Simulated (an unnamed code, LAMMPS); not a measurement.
# Site preference of P in place of Si in amorphous Si at 2.15 g/cm^3 (80 atoms), part 2 of 4

Aim: make P in place of Si at several sites of amorphous Si at 2.15 g/cm^3 (80 atoms), relax each, and compare their energies.

unnamed code; Kohn-Sham DFT, PBE, PAW (set soft_2), plane waves.

The cell: 80 Si. The quench rate of 10 K/ps far exceeds what a furnace or splat quench reaches. The network of bonds at the start is that of the classical potential that made the cell. Only the Γ point is sampled, in a cell whose shortest periodic width is 12 Å.

So far. Step 2 (Single point at the start): The r.m.s. force at the start is 0.22 eV/Å. Step 3 (Relaxation): The relaxation converged after 26 steps, 2.73 eV below its start, with a largest force component of 0.034 eV/Å.

## 4. Single point at the relaxed geometry

One more single point at the end of the walk gives the fuller output and checks the residual forces.

Contents of input.yaml:

```yaml
crystal:
  lattice:
    - [12.0113, 0.0, 0.0]
    - [0.0, 12.0113, 0.0]
    - [0.0, 0.0, 12.0113]
  atoms:
    - { symbol: Si, position: [0.07578, 0.54965, 0.7919] }
    - { symbol: Si, position: [0.59422, 0.00702, 0.55831] }
    - { symbol: Si, position: [0.07479, 0.36579, 0.5275] }
    - { symbol: Si, position: [0.51147, 0.51133, 0.71482] }
    - { symbol: Si, position: [0.60634, 0.23365, 0.74888] }
    - { symbol: Si, position: [0.75991, 0.50992, 0.13924] }
    [... 68 atom lines left out ...]
    - { symbol: Si, position: [0.15072, 0.09104, 0.32848] }
    - { symbol: Si, position: [0.78074, 0.05684, 0.98843] }
    - { symbol: Si, position: [0.77281, 0.34216, 0.70804] }
    - { symbol: Si, position: [0.82448, 0.36469, 0.89953] }
    - { symbol: Si, position: [0.9454, 0.82099, 0.36007] }
    - { symbol: Si, position: [0.92509, 0.25568, 0.60263] }
kpoints:
  mp_grid: { grid: [1, 1, 1] }
hamiltonian:
  xc: pbe
scf:
  occupations: { method: fermi_dirac, width: 0.025 }
output:
  forces: true
  stress: true
  populations: true
  dos:
    method: { smearing: { sigma: 0.08 } }
    de: 0.1
    projected: { site_lists: { Si: [Si] } }
  eigenvalues: true
  write_density: true
  write_potential: true
  volumetric_format: npy
```

On the command line:

```sh
dft run input.yaml --threads 4 --pin off --max-ram 8192MiB --backend cpu --events-out ev --progress --plain --runs-dir out
```

Numbers of over 12 decimals in the logs are rounded to 6 here.

The log of the run:

```text
[...]
Crystal: 80 atoms, lattice volume = 1732.886 Å³
Basis set: ecut = 420 eV, 33833 PW (Γ), exchange–correlation on 162×162×162 points (8 copies of the dense FFT grid, shifted against one another)
Bands: 240, of which v1, the nominal top of the filled ones, is band 160 counted from 1 (159 counted from 0)
Symmetry: 1 space group operations
[...]
k-points: 1
[...]
SCF iter   1: F=—  HF=-50850.904830 eV  |F-HF|=—  |Δ(HF+E_count)|=         —  Δρ=3.75e-3  dr2=1.25e0  ethr=1.77e-3  ⟨swp⟩=6.0  Hψ=1105  notcnv=0  defer=40
[...]
SCF iter  10: F=-50850.743724 eV  HF=-50850.743724 eV  |F-HF|=2.18e-8  |Δ(HF+E_count)|=   1.97e-7  Δρ=8.86e-7  dr2=7.41e-8  ethr=3.13e-11  ⟨swp⟩=24.0  Hψ=2326  notcnv=0
SCF 1 converged in 10 iterations: F = -50850.743724 eV  dr2 = 7.41e-8
[...]
SCF converged after 10 iterations
Free energy (F): -50850.743724 eV
[...]
Internal energy: -50850.741899 eV  (E = F + TS)
E sigma→0 (E₀):  -50850.742812 eV
Entropy (-TS):   -0.001825 eV (-0.023 meV/atom)
Fermi energy:    5.631619 eV
[...]
--- Forces (eV/Å), atoms counted from 1 ---
  atom   1  Si     0.00109184     0.00052492     0.00021037
  atom   2  Si    -0.00031954     0.00370277     0.00408416
  atom   3  Si     0.00385246    -0.00036897     0.00337743
  atom   4  Si    -0.00471896    -0.00149732    -0.00687010
  atom   5  Si    -0.00457029    -0.00028573    -0.00063423
  atom   6  Si     0.00821642     0.00419311    -0.00016832
  atom   7  Si    -0.00018059    -0.00035669     0.00063079
  atom   8  Si    -0.00283439     0.00366162    -0.00272120
  atom   9  Si    -0.00511361    -0.00630632    -0.00485588
  atom  10  Si     0.00517390    -0.00029034     0.00505588
  atom  11  Si    -0.00441294    -0.00203871     0.00739565
  atom  12  Si    -0.00308436    -0.00434202     0.00041716
  atom  13  Si    -0.00443571     0.00745488     0.00324694
  atom  14  Si    -0.00511016    -0.00725547    -0.00617136
[...]
atom  79  Si    -0.00079767    -0.00167208    -0.00028083
  atom  80  Si     0.00133605    -0.00244155    -0.00188161
  max |Σ_I F_I| component: 4.31e-5 eV/Å
--- Stress (GPa, compression-positive) ---
       -0.031702       0.326282      -0.718738
        0.326282      -1.482735      -0.059485
       -0.718738      -0.059485      -2.788864
  P = ⅓ Tr σ = -1.4344 GPa (-14.344 kbar)
--- Band table (eV) ---
[...]
--- Löwdin populations: 80 sites ---
  site symbol       q [e]
     0     Si      4.1360
     1     Si      3.9453
     2     Si      3.9619
[...]
79     Si      3.9335
  spilling = 0.010728 (of n_electrons = 320.000000)
```

Elapsed: 12 s, on 4 threads of Intel Xeon at 2.60GHz (Ice Lake), shared host; peak memory 1.6 GiB.

The run gave:

| Property | Result |
| --- | --- |
| free energy | -50850.7437 eV |
| free energy per atom | -635.6343 eV/atom |
| SCF cycles | 10 |
| pressure | -1.434 GPa |
| r.m.s. force component | 0.00608 eV/Å |
| longest force | 0.03429 eV/Å |
| Fermi energy | 5.632 eV |
| gap (highest filled to lowest empty level) | 0.297 eV |
| spilling of the projection | 0.01073 |

## 5. P on a site of Si, site Si50

The site has 3 bonded neighbours (Si3) at 2.31 Å on average, by cutoffs that count no bonds between two metal atoms or like ions. The change is made in the relaxed cell and the atoms are relaxed again, with spin allowed.

Contents of input.yaml:

```yaml
crystal:
  lattice:
    - [12.0113, 0.0, 0.0]
    - [0.0, 12.0113, 0.0]
    - [0.0, 0.0, 12.0113]
  atoms:
    [... atom lines 1 to 46 left out ...]
    - { symbol: Si, position: [0.19197, 0.43269, 0.68253] }
    - { symbol: Si, position: [0.76321, 0.66464, 0.58419] }
    - { symbol: Si, position: [0.67496, 0.82866, 0.17803] }
    - { symbol: P, position: [0.43266, 0.88605, 0.28654], spin: 0.6 }
    - { symbol: Si, position: [0.06568, 0.22076, 0.20545] }
    - { symbol: Si, position: [0.29612, 0.78292, 0.20722], spin: 0.6 }
    - { symbol: Si, position: [0.21187, 0.15347, 0.90858] }
    [... atom lines 54 to 80 left out ...]
magnetization:
  spin_polarized: true
kpoints:
  mp_grid: { grid: [1, 1, 1] }
hamiltonian:
  xc: pbe
scf:
  occupations: { method: fermi_dirac, width: 0.025 }
  lower_state_search: "off"
output:
  forces: true
  eigenvalues: true
relax:
  f_tol: 0.05
  max_steps: 90
```

The log of the run:

```text
[...]
Crystal: 80 atoms, lattice volume = 1732.886 Å³
Basis set: ecut = 420 eV, 33833 PW (Γ), exchange–correlation on 162×162×162 points (8 copies of the dense FFT grid, shifted against one another)
Bands: 242, of which v1, the nominal top of the filled ones, is band 161 counted from 1 (160 counted from 0)
Symmetry: 1 space group operations
[...]
k-points: 1
[...]
Starting moments: Σ|m| = 2.4 μB on 4 of 80 sites
[...]
SCF iter   1: F=—  HF=-50978.524003 eV  |F-HF|=—  |Δ(HF+E_count)|=         —  Δρ=2.10e-2 (↑2.09e-2 ↓2.10e-2)  dr2=3.50e1  dr2_m=1.07e-1  M=0.969 μB ∫|m|=1.205 μB  β_m=0.30  ethr=3.10e-3  ⟨swp⟩=8.5  Hψ=2731  notcnv=0  defer=58
[...]
spin=Collinear: Resta preconditioning applied to the charge; magnetization (m = ρ↑ − ρ↓) channel mixes plain (no charge-response kernel on spin).
SCF iter   2: F=—  HF=-50974.830159 eV  |F-HF|=—  |Δ(HF+E_count)|=    3.69e0  Δρ=1.56e-2 (↑1.55e-2 ↓1.56e-2)  dr2=1.84e1  dr2_m=5.81e-2  M=0.965 μB ∫|m|=1.171 μB  β_m=0.30  ethr=3.10e-3  ⟨swp⟩=1.0  Hψ=558  notcnv=0  defer=80
[...]
SCF iter   6: F=—  HF=-50970.807181 eV  |F-HF|=—  |Δ(HF+E_count)|=   4.80e-3  Δρ=1.01e-3 (↑8.36e-4 ↓1.01e-3)  dr2=1.79e-1  dr2_m=5.86e-3  M=0.801 μB ∫|m|=0.941 μB  β_m=0.30  ethr=1.93e-4  ⟨swp⟩=4.5  Hψ=539  notcnv=0  defer=139
[...]
spin-set hold released at iteration 6 (site moments contracting): the magnetisation degrees of freedom join the quasi-Newton model from the next iteration; the mixer history was flushed
SCF iter   7: F=—  HF=-50970.812802 eV  |F-HF|=—  |Δ(HF+E_count)|=   5.62e-3  Δρ=6.26e-4 (↑6.13e-4 ↓6.26e-4)  dr2=2.30e-2  dr2_m=3.11e-3  M=0.916 μB ∫|m|=1.046 μB  β_m=0.34  ethr=5.59e-5  ⟨swp⟩=2.5  Hψ=508  notcnv=0  defer=139
[...]
SCF iter  12: F=-50970.848866 eV  HF=-50970.848861 eV  |F-HF|=5.02e-6  |Δ(HF+E_count)|=   2.70e-5  Δρ=5.58e-6 (↑5.47e-6 ↓5.58e-6)  dr2=4.34e-6  dr2_m=1.76e-7  M=0.928 μB ∫|m|=1.092 μB  ethr=1.00e-8  ⟨swp⟩=18.0  Hψ=3224  notcnv=0
SCF 1 converged in 12 iterations: F = -50970.848866 eV  dr2 = 4.34e-6
[...]
relax step   1: F+E_penalty+E_count = -50970.84886638 eV  Δ(F+E_penalty+E_count) = +0.000e0 eV  max|allowed force component| = 6.398e-1 eV/Å  Δτ_max = 0.0000 Å  (12 SCF iters, dr2 threshold 6.25e-5 eV, accepted)
[...]
relax step   2: F+E_penalty+E_count = -50971.05496884 eV  Δ(F+E_penalty+E_count) = -2.061e-1 eV  max|allowed force component| = 4.900e-1 eV/Å  Δτ_max = 0.1630 Å  (11 SCF iters, dr2 threshold 2.56e-5 eV, accepted)
[...]
relax step   3: F+E_penalty+E_count = -50971.29698119 eV  Δ(F+E_penalty+E_count) = -2.420e-1 eV  max|allowed force component| = 3.871e-1 eV/Å  Δτ_max = 0.1954 Å  (8 SCF iters, dr2 threshold 1.50e-5 eV, accepted)
[...]
relax step   4: F+E_penalty+E_count = -50971.44119158 eV  Δ(F+E_penalty+E_count) = -1.442e-1 eV  max|allowed force component| = 1.876e-1 eV/Å  Δτ_max = 0.1958 Å  (6 SCF iters, dr2 threshold 8.79e-5 eV, accepted)
[...]
relax step   5: F+E_penalty+E_count = -50971.48280787 eV  Δ(F+E_penalty+E_count) = -4.162e-2 eV  max|allowed force component| = 1.536e-1 eV/Å  Δτ_max = 0.0535 Å  (6 SCF iters, dr2 threshold 8.26e-6 eV, accepted)
[...]
relax step   6: F+E_penalty+E_count = -50971.49662203 eV  Δ(F+E_penalty+E_count) = -1.381e-2 eV  max|allowed force component| = 3.747e-2 eV/Å  Δτ_max = 0.0445 Å  (6 SCF iters, dr2 threshold 5.54e-6 eV, accepted)
[...]
relax step   7: F+E_penalty+E_count = -50971.49662219 eV  Δ(F+E_penalty+E_count) = -1.592e-7 eV  max|allowed force component| = 3.749e-2 eV/Å  Δτ_max = 0.0000 Å  (4 SCF iters, accepted)
SCF converged after 4 iterations
Magnetization: 0.9994 μB (160.9997 up, 160.0003 down)
Absolute magnetization: 1.1801 μB (∫|ρ↑−ρ↓|, with the PAW one-centre terms)
[...]
Per-site moments (μB) at R_I (Å): [(0.00564364, 0.986038), (-0.000115579, 0.950397), (0.00957907, 1.001339), (0.000909435, 0.987239), (0.000731846, 0.982206), [...]
Free energy (F): -50971.496622 eV
[...]
Internal energy: -50971.496454 eV  (E = F + TS)
E sigma→0 (E₀):  -50971.496538 eV
Entropy (-TS):   -0.000168 eV (-0.002 meV/atom)
Fermi energy:    5.531366 eV
[...]
Σ components = -50971.496622   (vs F -50971.496622, Δ=0.00e0)
--- Forces (eV/Å), atoms counted from 1 ---
  atom   1  Si    -0.00941648    -0.00361647     0.00406522
  atom   2  Si     0.00674053    -0.00208382     0.00004766
  atom   3  Si     0.00630487    -0.00086025     0.00128541
  atom   4  Si    -0.00593251    -0.00406396    -0.00031836
[...]
atom  80  Si     0.00446222     0.00264993     0.00143508
  max |Σ_I F_I| component: 6.43e-6 eV/Å
--- Band table (eV) ---
[...]
--- Relaxed structure (7 steps of the walk, 7 accepted, 0 SCFs on fresh bases) ---
  F+E_penalty+E_count = -50971.49662219 eV   max|allowed force component| = 3.749e-2 eV/Å
  atoms:
    - { symbol: Si, position: [0.080547, 0.552762, 0.795395] }
    - { symbol: Si, position: [0.595945, 0.0027661, 0.560378] }
    - { symbol: Si, position: [0.075651, 0.365109, 0.525978] }
    - { symbol: Si, position: [0.510204, 0.510199, 0.712942] }
[...]
- { symbol: Si, position: [0.919066, 0.258532, 0.596457] }
```

It took 1.9 min on 4 threads; peak memory 2.6 GiB; 7.2 min of CPU time.

The relaxation converged after 7 steps, 0.648 eV below its start, with a largest force component of 0.037 eV/Å.

A closer look about the P atom, after relaxation: 11 atoms, nearest first, numbered in the order of the input, with positions taken from that point.

| atom | x | y | z | distance (Å) | bonds | moment (μB) |
| --- | --- | --- | --- | --- | --- | --- |
| P50 | 0.00 | 0.00 | 0.00 | 0.00 | 3 | 0.00 |
| Si39 | 1.56 | 0.57 | -1.53 | 2.26 | 4 | 0.00 |
| Si52 | -1.31 | -1.40 | -1.21 | 2.27 | 4 | 0.00 |
| Si18 | 1.05 | -0.75 | 1.88 | 2.28 | 4 | 0.00 |
| Si61 | -2.22 | 0.77 | -1.77 | 2.94 | 4 | 0.00 |
| Si14 | 2.51 | 2.44 | -0.46 | 3.53 | 4 | 0.01 |
| Si36 | -2.06 | -3.09 | 0.32 | 3.73 | 4 | 0.00 |
| Si19 | -0.56 | -1.16 | 3.50 | 3.73 | 4 | 0.00 |
| Si49 | 3.14 | -1.15 | -1.69 | 3.75 | 4 | 0.00 |
| Si75 | -3.14 | 2.06 | 0.03 | 3.76 | 4 | 0.00 |
| Si2 | 2.22 | 0.99 | 2.90 | 3.78 | 4 | 0.00 |

The column of bonds counts only the pairs Si-Si within 2.98 Å, Si-P within 2.68 Å; other neighbours, such as metal atoms beside each other in a compound, aren't counted, and periodic images can show an atom twice.

The largest move is 0.63 Å, by P50.

## 6. P on a site of Si, site Si79

The site has 4 bonded neighbours (Si4) at 2.43 Å on average. 

Input and log are left out; they have the form of those shown for this kind of step.

Run time: 2.2 min. Hardware: 4 threads of Intel Xeon at 2.60GHz (Ice Lake), shared host; peak memory 2.6 GiB.

The relaxation converged after 8 steps, 0.179 eV below its start, with a largest force component of 0.042 eV/Å.

## 7. P on a site of Si, site Si35

The site has 4 bonded neighbours (Si4) at 2.38 Å on average. 

input.yaml, the sections that differ from step 5:

```yaml
crystal:
  lattice:
    - [12.0113, 0.0, 0.0]
    - [0.0, 12.0113, 0.0]
    - [0.0, 0.0, 12.0113]
  atoms:
    [... atom lines 1 to 31 left out ...]
    - { symbol: Si, position: [0.48928, 0.02517, 0.99671] }
    - { symbol: Si, position: [0.23514, 0.68923, 0.55054] }
    - { symbol: Si, position: [0.39164, 0.87492, 0.92075], spin: 0.6 }
    - { symbol: P, position: [0.48902, 0.80475, 0.76795], spin: 0.6 }
    - { symbol: Si, position: [0.23547, 0.65555, 0.34711] }
    - { symbol: Si, position: [0.48771, 0.59766, 0.02158] }
    - { symbol: Si, position: [0.05676, 0.99325, 0.62777] }
    [... atom lines 39 to 80 left out ...]
# magnetization, kpoints, hamiltonian, scf, output, relax: as in step 5
```

The log of the run:

```text
[...]
Crystal: 80 atoms, lattice volume = 1732.886 Å³
Basis set: ecut = 420 eV, 33833 PW (Γ), exchange–correlation on 162×162×162 points (8 copies of the dense FFT grid, shifted against one another)
Bands: 242, of which v1, the nominal top of the filled ones, is band 161 counted from 1 (160 counted from 0)
Symmetry: 1 space group operations
[...]
k-points: 1
[...]
Starting moments: Σ|m| = 3 μB on 5 of 80 sites
[...]
SCF iter   1: F=—  HF=-50978.371436 eV  |F-HF|=—  |Δ(HF+E_count)|=         —  Δρ=2.11e-2 (↑2.10e-2 ↓2.11e-2)  dr2=3.46e1  dr2_m=1.76e-1  M=0.171 μB ∫|m|=0.718 μB  β_m=0.30  ethr=3.10e-3  ⟨swp⟩=9.0  Hψ=2722  notcnv=0  defer=56
[...]
SCF iter   3: F=—  HF=-50970.466326 eV  |F-HF|=—  |Δ(HF+E_count)|=    5.03e0  Δρ=3.52e-3 (↑3.38e-3 ↓3.52e-3)  dr2=8.66e-1  dr2_m=4.63e-2  M=0.185 μB ∫|m|=0.529 μB  β_m=0.30  ethr=3.10e-3  ⟨swp⟩=4.0  Hψ=874  notcnv=0  defer=68
[...]
SCF iter   7: F=—  HF=-50970.734878 eV  |F-HF|=—  |Δ(HF+E_count)|=   2.21e-2  Δρ=5.84e-4 (↑5.84e-4 ↓5.61e-4)  dr2=1.05e-2  dr2_m=4.38e-3  M=0.245 μB ∫|m|=0.372 μB  β_m=0.30  ethr=1.15e-5  ⟨swp⟩=2.0  Hψ=700  notcnv=0  defer=136
[...]
SCF iter   9: F=—  HF=-50970.753578 eV  |F-HF|=—  |Δ(HF+E_count)|=   1.27e-2  Δρ=1.97e-4 (↑1.97e-4 ↓1.64e-4)  dr2=2.09e-3  dr2_m=4.41e-4  M=0.446 μB ∫|m|=0.503 μB  β_m=0.82  ethr=2.43e-6  ⟨swp⟩=2.0  Hψ=684  notcnv=0  defer=136
[...]
SCF iter  14: F=-50970.764480 eV  HF=-50970.764481 eV  |F-HF|=1.31e-6  |Δ(HF+E_count)|=   4.35e-5  Δρ=1.66e-5 (↑1.66e-5 ↓8.25e-6)  dr2=1.14e-5  dr2_m=2.15e-6  M=0.904 μB ∫|m|=1.094 μB  β_m=0.97  ethr=1.47e-8  ⟨swp⟩=6.0  Hψ=2125  notcnv=0
SCF iter  15: F=-50970.764491 eV  HF=-50970.764491 eV  |F-HF|=8.40e-8  |Δ(HF+E_count)|=   9.83e-6  Δρ=4.54e-6 (↑4.54e-6 ↓3.03e-6)  dr2=1.19e-6  dr2_m=1.91e-7  M=0.905 μB ∫|m|=1.094 μB  ethr=3.56e-9  ⟨swp⟩=4.0  Hψ=1667  notcnv=0
SCF 1 converged in 15 iterations: F = -50970.764491 eV  dr2 = 1.19e-6
[...]
relax step   1: F+E_penalty+E_count = -50970.76449075 eV  Δ(F+E_penalty+E_count) = +0.000e0 eV  max|allowed force component| = 3.245e-1 eV/Å  Δτ_max = 0.0000 Å  (15 SCF iters, dr2 threshold 6.25e-5 eV, accepted)
[... from here on, the SCF cycles and remarks between the steps are left out ...]
relax step   2: F+E_penalty+E_count = -50970.82079083 eV  Δ(F+E_penalty+E_count) = -5.630e-2 eV  max|allowed force component| = 1.293e-1 eV/Å  Δτ_max = 0.0331 Å  (8 SCF iters, dr2 threshold 6.58e-6 eV, accepted)
relax step   3: F+E_penalty+E_count = -50970.83247585 eV  Δ(F+E_penalty+E_count) = -1.169e-2 eV  max|allowed force component| = 7.178e-2 eV/Å  Δτ_max = 0.0228 Å  (10 SCF iters, accepted)
relax step   4: F+E_penalty+E_count = -50970.83761308 eV  Δ(F+E_penalty+E_count) = -5.137e-3 eV  max|allowed force component| = 7.896e-2 eV/Å  Δτ_max = 0.0333 Å  (9 SCF iters, accepted)
relax step   5: F+E_penalty+E_count = -50970.85055212 eV  Δ(F+E_penalty+E_count) = -1.294e-2 eV  max|allowed force component| = 1.342e-1 eV/Å  Δτ_max = 0.1889 Å  (10 SCF iters, accepted)
relax step   6: F+E_penalty+E_count = -50970.86207151 eV  Δ(F+E_penalty+E_count) = -1.152e-2 eV  max|allowed force component| = 3.618e-1 eV/Å  Δτ_max = 0.2000 Å  (7 SCF iters, dr2 threshold 1.80e-5 eV, accepted)
relax step   7: F+E_penalty+E_count = -50970.88642156 eV  Δ(F+E_penalty+E_count) = -2.435e-2 eV  max|allowed force component| = 1.837e-1 eV/Å  Δτ_max = 0.1952 Å  (7 SCF iters, dr2 threshold 1.00e-4 eV, accepted)
relax step   8: F+E_penalty+E_count = -50970.89800569 eV  Δ(F+E_penalty+E_count) = -1.158e-2 eV  max|allowed force component| = 8.183e-2 eV/Å  Δτ_max = 0.1165 Å  (7 SCF iters, dr2 threshold 8.71e-6 eV, accepted)
relax step   9: F+E_penalty+E_count = -50970.90699318 eV  Δ(F+E_penalty+E_count) = -8.987e-3 eV  max|allowed force component| = 3.353e-2 eV/Å  Δτ_max = 0.0733 Å  (9 SCF iters, accepted)
SCF converged after 9 iterations
Magnetization: 0.9972 μB (160.9986 up, 160.0014 down)
Absolute magnetization: 1.1977 μB (∫|ρ↑−ρ↓|, with the PAW one-centre terms)
[...]
Per-site moments (μB) at R_I (Å): [(0.00182077, 0.982838), (0.0008017, 0.950968), (4.800012666028167e-5, 0.995934), (0.00120058, 0.989109), (0.00180966, 0.984639), [...]
Free energy (F): -50970.906993 eV
[...]
Internal energy: -50970.906142 eV  (E = F + TS)
E sigma→0 (E₀):  -50970.906568 eV
Entropy (-TS):   -0.000851 eV (-0.011 meV/atom)
Fermi energy:    5.692510 eV
[...]
Σ components = -50970.906993   (vs F -50970.906993, Δ=0.00e0)
--- Forces (eV/Å), atoms counted from 1 ---
  atom   1  Si     0.00370350    -0.00804611     0.00272903
  atom   2  Si    -0.00227299    -0.00390570     0.00593863
  atom   3  Si     0.00364542     0.00486783     0.00564575
  atom   4  Si     0.00099835     0.00020845     0.00479759
[...]
atom  80  Si    -0.00464491    -0.00606270    -0.00285315
  max |Σ_I F_I| component: 1.51e-5 eV/Å
--- Band table (eV) ---
[...]
--- Relaxed structure (9 steps of the walk, 9 accepted, 0 SCFs on fresh bases) ---
  F+E_penalty+E_count = -50970.90699318 eV   max|allowed force component| = 3.353e-2 eV/Å
  atoms:
    - { symbol: Si, position: [0.074317, 0.550465, 0.791788] }
    - { symbol: Si, position: [0.594691, 0.0060799, 0.560280] }
    - { symbol: Si, position: [0.077221, 0.365476, 0.525197] }
    - { symbol: Si, position: [0.511040, 0.511860, 0.713007] }
[...]
- { symbol: Si, position: [0.926963, 0.256396, 0.602196] }
```

The job ended after 2.6 min (4 threads; peak memory 2.7 GiB; 9.9 min of CPU time).

The relaxation converged after 9 steps, 0.143 eV below its start, with a largest force component of 0.034 eV/Å.

A closer look about the P atom, after relaxation: 10 atoms, nearest first, numbered in the order of the input, with positions taken from that point.

| atom | x | y | z | distance (Å) | bonds | moment (μB) |
| --- | --- | --- | --- | --- | --- | --- |
| P35 | 0.00 | 0.00 | 0.00 | 0.00 | 4 | 0.00 |
| Si34 | -1.17 | 0.81 | 1.80 | 2.29 | 4 | 0.00 |
| Si9 | 1.84 | 1.38 | -0.46 | 2.35 | 4 | 0.00 |
| Si68 | 0.99 | -1.93 | 0.96 | 2.37 | 4 | 0.00 |
| Si19 | -1.53 | 0.25 | -1.94 | 2.48 | 4 | 0.00 |
| Si18 | 0.12 | 0.64 | -3.51 | 3.57 | 4 | 0.00 |
| Si4 | 0.27 | -3.55 | -0.70 | 3.62 | 4 | 0.00 |
| Si74 | -2.98 | 1.96 | 0.85 | 3.67 | 4 | 0.00 |
| Si2 | 1.28 | 2.39 | -2.53 | 3.71 | 4 | 0.00 |
| Si42 | 3.70 | -0.18 | -0.45 | 3.73 | 4 | 0.00 |

The column of bonds counts only the pairs Si-Si within 2.73 Å, Si-P within 2.88 Å; other neighbours, such as metal atoms beside each other in a compound, aren't counted, and periodic images can show an atom twice.

The largest move is 0.51 Å, by Si15.

(Part 2 of 4 ends here.)

[Logs are printed without paths, hosts, clocks, repeated set-up lines and the standing remarks that a program may print on its own settings, such as how far it seeks lower states.]

[Hosts, paths, dates, database ids (printed as entryN), source tags and the programs' standing remarks are cut or masked in the printed files.]
